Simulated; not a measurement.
Computed results, one entry a study.

```
! title: I(V) of Ag(111) / 5.0 Å / 3 layers Pt(111) / 4.5 Å / Ag(111)
! method: plane-wave DFT, PBE, PAW files; density and current solved under bias between two reservoirs (Landauer), atoms on ideal sites; PAW set soft_1
! program: unnamed code
! settings of one run: cutoff 420 eV, 8×8×1 k-mesh, Fermi-Dirac occupations, smearing width 0.1 eV, lead face Ag(111), film Pt(111), film layers 3, gap left 5 Å, gap right 4.5 Å, PAW set soft 1
! cost: 2 runs, 7.7 min in all on 4 threads of Intel Xeon Platinum 8375C at 2.90GHz (Ice Lake), shared host (the runs of this entry)
! notes: The program’s warnings: xc potential rough in thin density. On every other k-point the current without the probe differs by up to 30 % (at 0.5 V), so the mesh isn’t converged. Spin-orbit coupling is left out, which matters for Pt.
! conductance at 0 V, with the probe: 5.1e13 S/m²
! current density at 0.5 V, with the probe: 2.11e13 A/m²
! voltage drop at 0.5 V, with the probe: 0.478 V
CELL_PARAMETERS angstrom
2.88938 0.00000 0.00000
-1.44469 2.50228 0.00000
0.00000 0.00000 74.85482
ATOMIC_POSITIONS crystal
Ag 0.00000 0.00000 0.09351
Ag 0.33333 0.66667 0.12503
Ag 0.66667 0.33333 0.15655
Ag 0.00000 0.00000 0.18806
Ag 0.33333 0.66667 0.21958
Ag 0.66667 0.33333 0.25110
Ag 0.00000 0.00000 0.28261
Ag 0.33333 0.66667 0.31413
Ag 0.66667 0.33333 0.34565
Ag 0.00000 0.00000 0.37716
Ag 0.33333 0.66667 0.40868
Pt 0.66667 0.33333 0.47548
Pt 0.00000 0.00000 0.50334
Pt 0.33333 0.66667 0.53120
Ag 0.00000 0.00000 0.59132
Ag 0.33333 0.66667 0.62284
Ag 0.66667 0.33333 0.65435
Ag 0.00000 0.00000 0.68587
Ag 0.33333 0.66667 0.71739
Ag 0.66667 0.33333 0.74890
Ag 0.00000 0.00000 0.78042
Ag 0.33333 0.66667 0.81194
Ag 0.66667 0.33333 0.84345
Ag 0.00000 0.00000 0.87497
Ag 0.33333 0.66667 0.90649
```

[Logs are printed without paths, hosts, clocks, repeated set-up lines and the standing remarks that a program may print on its own settings, such as how far it seeks lower states.]

[Hosts, paths, dates, database ids (printed as entryN), source tags and the programs' standing remarks are cut or masked in the printed files.]
